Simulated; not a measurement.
# AlN (P6_3mc): the host for defect calculations, part 2 of 2

Aim: the runs on the perfect crystal AlN (P6_3mc) that a defect calculation needs first.

Plane-wave PAW DFT, LDA; relaxation of the defect-free supercell from its symmetric sites (the session's first sound run).

So far: Set-up; Defect free supercell relaxed from its symmetric sites.

**3. Defect free supercell relaxed from displaced atoms**

This step: plane-wave PAW DFT, LDA; relaxation of the defect-free supercell from random displacements, a test of the host's stability.

pristine.rattled/input.yaml, as its differences from pristine.symmetric/input.yaml of step 2:

```diff
@@ -148,6 +148,6 @@
   f_tol: 0.01
-  max_steps: 60
-  escape_saddle: false
+  max_steps: 120
+  random_displacement: { amplitude: 0.08, seed: 57 }
 checkpoint:
-  write: "../pristine.symmetric.run"
+  write: "../pristine.rattled.run"
   compress: false
```

On the command line:

```bash
> dft run input.yaml --threads 4 --pin off --max-ram 7536MiB --backend cpu --events-out ev --progress --plain --runs-dir out
```

Numbers of over 12 decimals in the logs are rounded to 6 here.

The program printed:

```text
[...]
Crystal: 128 atoms, lattice volume = 1306.973 Å³
Basis set: ecut = 420 eV, 25531 PW (Γ), exchange–correlation on 200×200×160 points (8 copies of the dense FFT grid, shifted against one another)
Bands: 384, of which v1, the nominal top of the filled ones, is band 256 counted from 1 (255 counted from 0)
Symmetry: 1 space group operations
k-points: 1
[...]
SCF iter   1: F=—  HF=-56940.394157 eV  |F-HF|=—  |Δ(HF+E_count)|=         —  Δρ=8.49e-3  dr2=1.09e0  ethr=1.77e-3  ⟨swp⟩=6.0  Hψ=1756  notcnv=0  defer=55
[...]
SCF iter   6: F=-56940.024817 eV  HF=-56940.024818 eV  |F-HF|=9.28e-7  |Δ(HF+E_count)|=   2.43e-5  Δρ=1.41e-5  dr2=1.85e-6  ethr=4.88e-10  ⟨swp⟩=3.0  Hψ=1163  notcnv=0
SCF 1 converged in 6 iterations: F = -56940.024817 eV  dr2 = 1.85e-6
[...]
relax step   1: F+E_penalty+E_count = -56940.02481704 eV  Δ(F+E_penalty+E_count) = +0.000e0 eV  max|allowed force component| = 3.966e0 eV/Å  Δτ_max = 0.0000 Å  (6 SCF iters, dr2 threshold 2.50e-6 eV, accepted)
[... the SCF cycles and remarks between the steps are left out from here to the last step ...]
relax step   2: F+E_penalty+E_count = -56946.92851218 eV  Δ(F+E_penalty+E_count) = -6.904e0 eV  max|allowed force component| = 2.086e0 eV/Å  Δτ_max = 0.0877 Å  (6 SCF iters, dr2 threshold 1.00e-4 eV, accepted)
relax step   3: F+E_penalty+E_count = -56949.82120580 eV  Δ(F+E_penalty+E_count) = -2.893e0 eV  max|allowed force component| = 2.433e-2 eV/Å  Δτ_max = 0.0683 Å  (6 SCF iters, dr2 threshold 1.00e-4 eV, accepted)
relax step   4: F+E_penalty+E_count = -56949.82121467 eV  Δ(F+E_penalty+E_count) = -8.864e-6 eV  max|allowed force component| = 2.422e-2 eV/Å  Δτ_max = 0.0000 Å  (4 SCF iters, accepted)
relax step   5: F+E_penalty+E_count = -56949.80583352 eV  Δ(F+E_penalty+E_count) = +1.538e-2 eV  max|allowed force component| = 9.655e-2 eV/Å  Δτ_max = 0.0138 Å  (7 SCF iters, rejected (line search))
SCF iter   1: F=—  HF=-56949.828150 eV  |F-HF|=—  |Δ(HF+E_count)|=         —  Δρ=1.05e-3  dr2=1.67e-2  ethr=3.21e-5  ⟨swp⟩=3.0  Hψ=719  notcnv=0  defer=121
[...]
SCF iter   7: F=-56949.822338 eV  HF=-56949.822338 eV  |F-HF|=2.40e-9  |Δ(HF+E_count)|=   3.30e-8  Δρ=5.76e-7  dr2=4.95e-9  ethr=1.95e-11  ⟨swp⟩=3.0  Hψ=900  notcnv=0
SCF 6 converged in 7 iterations: F = -56949.822338 eV  dr2 = 4.95e-9
relax step   6: F+E_penalty+E_count = -56949.82233772 eV  Δ(F+E_penalty+E_count) = -1.123e-3 eV  max|allowed force component| = 1.901e-3 eV/Å  Δτ_max = 0.0029 Å  (7 SCF iters, accepted)
SCF converged after 7 iterations
Free energy (F): -56949.822338 eV
[...]
Internal energy: -56949.822338 eV  (E = F + TS)
E sigma→0 (E₀):  -56949.822338 eV
Fermi energy:    9.321204 eV
[...]
--- Forces (eV/Å), atoms counted from 1 ---
  atom   1  Al     0.00053989    -0.00107038    -0.00075276
  atom   2  Al    -0.00081883    -0.00018146    -0.00004101
  atom   3  Al     0.00012107     0.00108658    -0.00031021
  atom   4  Al    -0.00043992     0.00036933    -0.00031527
  atom   5  Al     0.00112694     0.00109967     0.00041615
  atom   6  Al     0.00044268    -0.00035279    -0.00092176
  atom   7  Al     0.00071561     0.00099933    -0.00023213
  atom   8  Al     0.00098388     0.00058248    -0.00067566
  atom   9  N     -0.00005399     0.00045523     0.00055879
  atom  10  N     -0.00071692     0.00008618    -0.00051098
  atom  11  N      0.00019008     0.00043998     0.00000833
  atom  12  N      0.00014461     0.00054539     0.00070304
  atom  13  N     -0.00017145    -0.00035577    -0.00028775
  atom  14  N      0.00039279     0.00088899     0.00018467
  atom  15  N     -0.00048076    -0.00082993     0.00023612
  atom  16  N     -0.00048635    -0.00037037     0.00054710
  atom  17  Al     0.00085838    -0.00024411    -0.00059089
  atom  18  Al    -0.00067879     0.00004030     0.00041772
  atom  19  Al     0.00045722     0.00088142    -0.00096309
  atom  20  Al    -0.00069915     0.00035087     0.00110669
  atom  21  Al     0.00172671     0.00059545    -0.00133044
  atom  22  Al    -0.00023930    -0.00005783     0.00117349
  atom  23  Al     0.00071252     0.00008490    -0.00166975
  atom  24  Al     0.00021250     0.00073067     0.00039253
  atom  25  N     -0.00033764    -0.00029186    -0.00094199
  atom  26  N     -0.00011826     0.00006429    -0.00075775
  atom  27  N     -0.00043884     0.00000091     0.00086844
  atom  28  N     -0.00001019    -0.00039832    -0.00048603
  atom  29  N     -0.00028423    -0.00020683     0.00053698
  atom  30  N      0.00068877     0.00053946    -0.00163281
  atom  31  N     -0.00063519    -0.00082652     0.00007376
  atom  32  N      0.00043288    -0.00075931    -0.00041733
  atom  33  Al    -0.00040640    -0.00005251    -0.00053264
  atom  34  Al     0.00077464    -0.00071409    -0.00049252
  atom  35  Al    -0.00047037    -0.00081130    -0.00112463
  atom  36  Al     0.00024467     0.00038654    -0.00109973
  atom  37  Al     0.00028474    -0.00119024     0.00024589
  atom  38  Al     0.00047185    -0.00024858     0.00132023
  atom  39  Al    -0.00013571     0.00018374    -0.00029030
  atom  40  Al    -0.00032508    -0.00031005    -0.00149058
  atom  41  N     -0.00031955     0.00074637    -0.00116708
  atom  42  N     -0.00024465     0.00102651    -0.00099669
  atom  43  N     -0.00080507     0.00052116     0.00033652
  atom  44  N     -0.00065651     0.00014062    -0.00020593
  atom  45  N     -0.00045553     0.00056654    -0.00029302
  atom  46  N     -0.00027711    -0.00069605    -0.00029771
  atom  47  N      0.00071003     0.00039065     0.00036350
  atom  48  N      0.00015723     0.00004005     0.00056985
  atom  49  Al    -0.00027523    -0.00003482     0.00033871
  atom  50  Al     0.00020547    -0.00080953     0.00179931
  atom  51  Al    -0.00053065     0.00032081     0.00013269
  atom  52  Al     0.00015063    -0.00026390    -0.00111531
  atom  53  Al    -0.00000073    -0.00047878     0.00163364
  atom  54  Al     0.00130177    -0.00047933     0.00014624
  atom  55  Al     0.00043901     0.00031904    -0.00040056
  atom  56  Al    -0.00108772    -0.00002740    -0.00006366
  atom  57  N     -0.00040936     0.00106176    -0.00095381
  atom  58  N     -0.00044032     0.00179879     0.00125869
  atom  59  N     -0.00101078     0.00026594    -0.00086898
  atom  60  N     -0.00132016     0.00050343     0.00078193
  atom  61  N      0.00026626    -0.00012504    -0.00182244
  atom  62  N     -0.00118765    -0.00043170     0.00060303
  atom  63  N      0.00050869     0.00057049     0.00004565
  atom  64  N      0.00023191    -0.00030309    -0.00078063
  atom  65  Al     0.00012534     0.00070943    -0.00099374
  atom  66  Al    -0.00002144     0.00043868    -0.00013776
  atom  67  Al    -0.00004672    -0.00023849     0.00052494
  atom  68  Al     0.00009221     0.00064448    -0.00017316
  atom  69  Al    -0.00099775     0.00014844    -0.00097340
  atom  70  Al    -0.00067995    -0.00029770    -0.00017679
  atom  71  Al     0.00026109    -0.00014764    -0.00006605
  atom  72  Al    -0.00032490    -0.00065218     0.00046753
  atom  73  N     -0.00080732    -0.00066032     0.00043848
  atom  74  N     -0.00008295     0.00101901     0.00043751
  atom  75  N     -0.00034994    -0.00058389     0.00046136
  atom  76  N      0.00002853     0.00070574     0.00047192
  atom  77  N      0.00107868    -0.00059284     0.00003308
  atom  78  N      0.00065614    -0.00080603     0.00005054
  atom  79  N      0.00040109     0.00035090     0.00067744
  atom  80  N      0.00071988    -0.00021738    -0.00026632
  atom  81  Al    -0.00026224     0.00087632    -0.00125650
  atom  82  Al    -0.00097082     0.00021884    -0.00088362
  atom  83  Al     0.00004681    -0.00111088    -0.00049284
  atom  84  Al     0.00006833     0.00051219     0.00157641
  atom  85  Al    -0.00024238    -0.00019372    -0.00172983
  atom  86  Al    -0.00069088     0.00034520     0.00075778
  atom  87  Al     0.00047445    -0.00008864     0.00099134
  atom  88  Al    -0.00081538    -0.00067915    -0.00027327
  atom  89  N      0.00023187    -0.00039145     0.00028357
  atom  90  N      0.00040438     0.00037078    -0.00058538
  atom  91  N     -0.00032740    -0.00054815     0.00147040
  atom  92  N     -0.00009105    -0.00037013    -0.00024304
  atom  93  N      0.00068877    -0.00005816     0.00140821
  atom  94  N      0.00047856    -0.00094310    -0.00080050
  atom  95  N      0.00089448     0.00009453    -0.00006164
  atom  96  N      0.00090372    -0.00005763    -0.00011654
  atom  97  Al    -0.00038581    -0.00044080     0.00039262
  atom  98  Al    -0.00049810    -0.00060553     0.00014083
  atom  99  Al     0.00026146    -0.00062237     0.00064340
  atom 100  Al    -0.00039025    -0.00076761     0.00148609
  atom 101  Al    -0.00011934     0.00010462    -0.00002146
  atom 102  Al    -0.00011928     0.00025848    -0.00085301
  atom 103  Al     0.00007174    -0.00022009     0.00017635
  atom 104  Al     0.00028145     0.00017405     0.00089357
  atom 105  N     -0.00035755     0.00035010     0.00069539
  atom 106  N     -0.00057472    -0.00038171     0.00104845
  atom 107  N     -0.00012517     0.00128502    -0.00021919
  atom 108  N     -0.00073070    -0.00021633     0.00032548
  atom 109  N      0.00100683    -0.00056576     0.00089934
  atom 110  N      0.00094904     0.00004787     0.00129461
  atom 111  N      0.00043274    -0.00110399    -0.00086883
  atom 112  N      0.00021320    -0.00071565    -0.00023410
  atom 113  Al    -0.00053808    -0.00065756    -0.00021444
  atom 114  Al     0.00032542    -0.00094476    -0.00049639
  atom 115  Al    -0.00015364     0.00069707     0.00118580
  atom 116  Al     0.00040275    -0.00122735    -0.00024512
  atom 117  Al     0.00087788     0.00071103     0.00088170
  atom 118  Al    -0.00055968    -0.00079670    -0.00153581
  atom 119  Al    -0.00010757    -0.00003934     0.00014743
  atom 120  Al    -0.00002075     0.00009706    -0.00088901
  atom 121  N     -0.00027827     0.00079683     0.00072905
  atom 122  N     -0.00068121    -0.00006592     0.00059543
  atom 123  N     -0.00011064     0.00123054    -0.00040991
  atom 124  N     -0.00003075     0.00063670     0.00042350
  atom 125  N     -0.00000635    -0.00091165     0.00034716
  atom 126  N      0.00032859     0.00067700     0.00190096
  atom 127  N      0.00075340    -0.00009016     0.00037494
  atom 128  N      0.00051736    -0.00025062     0.00063129
  max |Σ_I F_I| component: 1.21e-5 eV/Å
--- Relaxed structure (6 steps of the walk, 5 accepted, 0 SCFs on fresh bases) ---
  F+E_penalty+E_count = -56949.82233772 eV   max|allowed force component| = 1.901e-3 eV/Å
  atoms:
    - { symbol: Al, position: [0.207328, 0.040752, -0.000693] }
    - { symbol: Al, position: [0.207329, 0.290760, 0.249325] }
    - { symbol: Al, position: [0.457320, 0.040749, 0.249292] }
    - { symbol: Al, position: [0.457328, 0.290758, -0.000691] }
    - { symbol: Al, position: [0.165760, 0.082298, 0.249294] }
    - { symbol: Al, position: [0.165783, 0.332319, -0.000674] }
    - { symbol: Al, position: [0.415763, 0.082304, -0.000708] }
    - { symbol: Al, position: [0.415767, 0.332308, 0.249300] }
    - { symbol: N, position: [0.011170, 0.177998, -0.000683] }
    - { symbol: N, position: [0.011174, 0.427999, 0.249314] }
    - { symbol: N, position: [0.261161, 0.177989, 0.249298] }
    - { symbol: N, position: [0.261179, 0.428005, -0.000673] }
    - { symbol: N, position: [0.053018, 0.136159, 0.249322] }
    - { symbol: N, position: [0.053012, 0.386151, -0.000697] }
    - { symbol: N, position: [0.303014, 0.136154, -0.000689] }
    - { symbol: N, position: [0.303017, 0.386159, 0.249326] }
    - { symbol: Al, position: [0.207331, 0.040753, 0.499306] }
    - { symbol: Al, position: [0.207336, 0.290764, 0.749331] }
    - { symbol: Al, position: [0.457320, 0.040750, 0.749296] }
    - { symbol: Al, position: [0.457316, 0.290747, 0.499300] }
    - { symbol: Al, position: [0.165775, 0.082308, 0.749301] }
    - { symbol: Al, position: [0.165774, 0.332312, 0.499326] }
    - { symbol: Al, position: [0.415778, 0.082315, 0.499305] }
    - { symbol: Al, position: [0.415771, 0.332311, 0.749309] }
    - { symbol: N, position: [0.011183, 0.178008, 0.499330] }
    - { symbol: N, position: [0.011181, 0.428007, 0.749317] }
    - { symbol: N, position: [0.261171, 0.177997, 0.749308] }
    - { symbol: N, position: [0.261179, 0.428003, 0.499329] }
    - { symbol: N, position: [0.053025, 0.136161, 0.749328] }
    - { symbol: N, position: [0.053014, 0.386153, 0.499305] }
    - { symbol: N, position: [0.303020, 0.136159, 0.499315] }
    - { symbol: N, position: [0.303027, 0.386164, 0.749333] }
    - { symbol: Al, position: [0.207337, 0.540765, -0.000672] }
    - { symbol: Al, position: [0.207334, 0.790754, 0.249318] }
    - { symbol: Al, position: [0.457344, 0.540772, 0.249336] }
    - { symbol: Al, position: [0.457331, 0.790758, -0.000686] }
    - { symbol: Al, position: [0.165775, 0.582309, 0.249322] }
    - { symbol: Al, position: [0.165763, 0.832302, -0.000688] }
    - { symbol: Al, position: [0.415780, 0.582320, -0.000671] }
    - { symbol: Al, position: [0.415780, 0.832321, 0.249319] }
    - { symbol: N, position: [0.011175, 0.678000, -0.000694] }
    - { symbol: N, position: [0.011170, 0.927999, 0.249310] }
    - { symbol: N, position: [0.261171, 0.677999, 0.249321] }
    - { symbol: N, position: [0.261164, 0.927995, -0.000688] }
    - { symbol: N, position: [0.053008, 0.636149, 0.249301] }
    - { symbol: N, position: [0.053008, 0.886149, -0.000690] }
    - { symbol: N, position: [0.303017, 0.636156, -0.000681] }
    - { symbol: N, position: [0.303015, 0.886153, 0.249314] }
    - { symbol: Al, position: [0.207329, 0.540755, 0.499322] }
    - { symbol: Al, position: [0.207321, 0.790746, 0.749316] }
    - { symbol: Al, position: [0.457332, 0.540762, 0.749327] }
    - { symbol: Al, position: [0.457333, 0.790760, 0.499321] }
    - { symbol: Al, position: [0.165769, 0.582305, 0.749317] }
    - { symbol: Al, position: [0.165765, 0.832300, 0.499305] }
    - { symbol: Al, position: [0.415775, 0.582314, 0.499322] }
    - { symbol: Al, position: [0.415768, 0.832314, 0.749318] }
    - { symbol: N, position: [0.011166, 0.677995, 0.499300] }
    - { symbol: N, position: [0.011159, 0.927989, 0.749301] }
    - { symbol: N, position: [0.261173, 0.678001, 0.749322] }
    - { symbol: N, position: [0.261160, 0.927993, 0.499306] }
    - { symbol: N, position: [0.053015, 0.636155, 0.749303] }
    - { symbol: N, position: [0.053014, 0.886156, 0.499319] }
    - { symbol: N, position: [0.303012, 0.636153, 0.499316] }
    - { symbol: N, position: [0.303008, 0.886149, 0.749309] }
    - { symbol: Al, position: [0.707324, 0.040756, -0.000699] }
    - { symbol: Al, position: [0.707324, 0.290753, 0.249302] }
    - { symbol: Al, position: [0.957332, 0.040760, 0.249325] }
    - { symbol: Al, position: [0.957326, 0.290753, -0.000694] }
    - { symbol: Al, position: [0.665773, 0.082317, 0.249308] }
    - { symbol: Al, position: [0.665769, 0.332310, -0.000693] }
    - { symbol: Al, position: [0.915773, 0.082312, -0.000682] }
    - { symbol: Al, position: [0.915773, 0.332310, 0.249313] }
    - { symbol: N, position: [0.511169, 0.177999, -0.000690] }
    - { symbol: N, position: [0.511165, 0.427995, 0.249303] }
    - { symbol: N, position: [0.761174, 0.178000, 0.249312] }
    - { symbol: N, position: [0.761166, 0.427992, -0.000699] }
    - { symbol: N, position: [0.553010, 0.136147, 0.249296] }
    - { symbol: N, position: [0.553019, 0.386157, -0.000685] }
    - { symbol: N, position: [0.803008, 0.136151, -0.000699] }
    - { symbol: N, position: [0.803015, 0.386151, 0.249305] }
    - { symbol: Al, position: [0.707334, 0.040768, 0.499311] }
    - { symbol: Al, position: [0.707333, 0.290764, 0.749311] }
    - { symbol: Al, position: [0.957342, 0.040765, 0.749331] }
    - { symbol: Al, position: [0.957324, 0.290749, 0.499308] }
    - { symbol: Al, position: [0.665774, 0.082318, 0.749308] }
    - { symbol: Al, position: [0.665761, 0.332305, 0.499298] }
    - { symbol: Al, position: [0.915778, 0.082314, 0.499324] }
    - { symbol: Al, position: [0.915783, 0.332323, 0.749321] }
    - { symbol: N, position: [0.511175, 0.177998, 0.499306] }
    - { symbol: N, position: [0.511174, 0.427998, 0.749308] }
    - { symbol: N, position: [0.761171, 0.178001, 0.749313] }
    - { symbol: N, position: [0.761168, 0.427994, 0.499305] }
    - { symbol: N, position: [0.553007, 0.136147, 0.749300] }
    - { symbol: N, position: [0.553011, 0.386149, 0.499303] }
    - { symbol: N, position: [0.803021, 0.136161, 0.499309] }
    - { symbol: N, position: [0.803017, 0.386153, 0.749302] }
    - { symbol: Al, position: [0.707332, 0.540756, -0.000685] }
    - { symbol: Al, position: [0.707335, 0.790765, 0.249327] }
    - { symbol: Al, position: [0.957325, 0.540748, 0.249306] }
    - { symbol: Al, position: [0.957319, 0.790748, -0.000688] }
    - { symbol: Al, position: [0.665773, 0.582314, 0.249313] }
    - { symbol: Al, position: [0.665778, 0.832320, -0.000679] }
    - { symbol: Al, position: [0.915776, 0.582311, -0.000691] }
    - { symbol: Al, position: [0.915771, 0.832308, 0.249313] }
    - { symbol: N, position: [0.511175, 0.678004, -0.000674] }
    - { symbol: N, position: [0.511174, 0.928003, 0.249319] }
    - { symbol: N, position: [0.761168, 0.677998, 0.249305] }
    - { symbol: N, position: [0.761176, 0.928008, -0.000675] }
    - { symbol: N, position: [0.553027, 0.636165, 0.249333] }
    - { symbol: N, position: [0.553013, 0.886152, -0.000688] }
    - { symbol: N, position: [0.803025, 0.636157, -0.000684] }
    - { symbol: N, position: [0.803022, 0.886161, 0.249323] }
    - { symbol: Al, position: [0.707327, 0.540754, 0.499311] }
    - { symbol: Al, position: [0.707335, 0.790759, 0.749325] }
    - { symbol: Al, position: [0.957320, 0.540749, 0.749299] }
    - { symbol: Al, position: [0.957331, 0.790755, 0.499316] }
    - { symbol: Al, position: [0.665761, 0.582299, 0.749300] }
    - { symbol: Al, position: [0.665787, 0.832332, 0.499334] }
    - { symbol: Al, position: [0.915768, 0.582308, 0.499303] }
    - { symbol: Al, position: [0.915770, 0.832309, 0.749309] }
    - { symbol: N, position: [0.511172, 0.678001, 0.499323] }
    - { symbol: N, position: [0.511166, 0.927999, 0.749315] }
    - { symbol: N, position: [0.761161, 0.677990, 0.749299] }
    - { symbol: N, position: [0.761178, 0.928012, 0.499325] }
    - { symbol: N, position: [0.553022, 0.636162, 0.749331] }
    - { symbol: N, position: [0.553009, 0.886151, 0.499310] }
    - { symbol: N, position: [0.803012, 0.636149, 0.499306] }
    - { symbol: N, position: [0.803016, 0.886155, 0.749319] }
```

Elapsed: 19 s, on 4 threads of AMD EPYC 9R45, shared host; peak memory 1.7 GiB; 71 s of CPU time.

Step by step:

| step | energy less that of the first step (eV) | largest force component (eV/Å) |
| --- | --- | --- |
| 1 | 0.0000 | 3.9661 |
| 2 | -6.9037 | 2.0859 |
| 3 | -9.7964 | 0.0243 |
| 4 | -9.7964 | 0.0242 |
| 5 | -9.7810 | 0.0965 |
| 6 | -9.7975 | 0.0019 |

Relaxation step 5 was tried and not accepted.

The relaxation ends 77 meV an atom lower than the displaced start, with a largest force component of 0.0019 eV/Å.

**4. What came out**

| Property | Result |
| --- | --- |
| supercell relaxed in its symmetry less the displaced and relaxed one | 0.000 eV |

What this shows: The energy fell by 9.798 eV from the randomly displaced start; the atoms end within 0.005 Å of the sites as typed, once the mean shift is taken out. The displaced cell ends within 0.01 eV of the symmetric one relaxed in its symmetry, so no lower structure shows in this supercell. All at zero temperature.

[Logs are printed without paths, hosts, clocks, repeated set-up lines and the standing remarks that a program may print on its own settings, such as how far it seeks lower states.]

[Hosts, paths, dates, database ids (printed as entryN), source tags and the programs' standing remarks are cut or masked in the printed files.]

[Runs of the host that timed out are not shown.]

[For some hosts the program warned that the k-mesh of the response run may be too coarse for force constants and the static dielectric constant; such warnings are not always shown.]
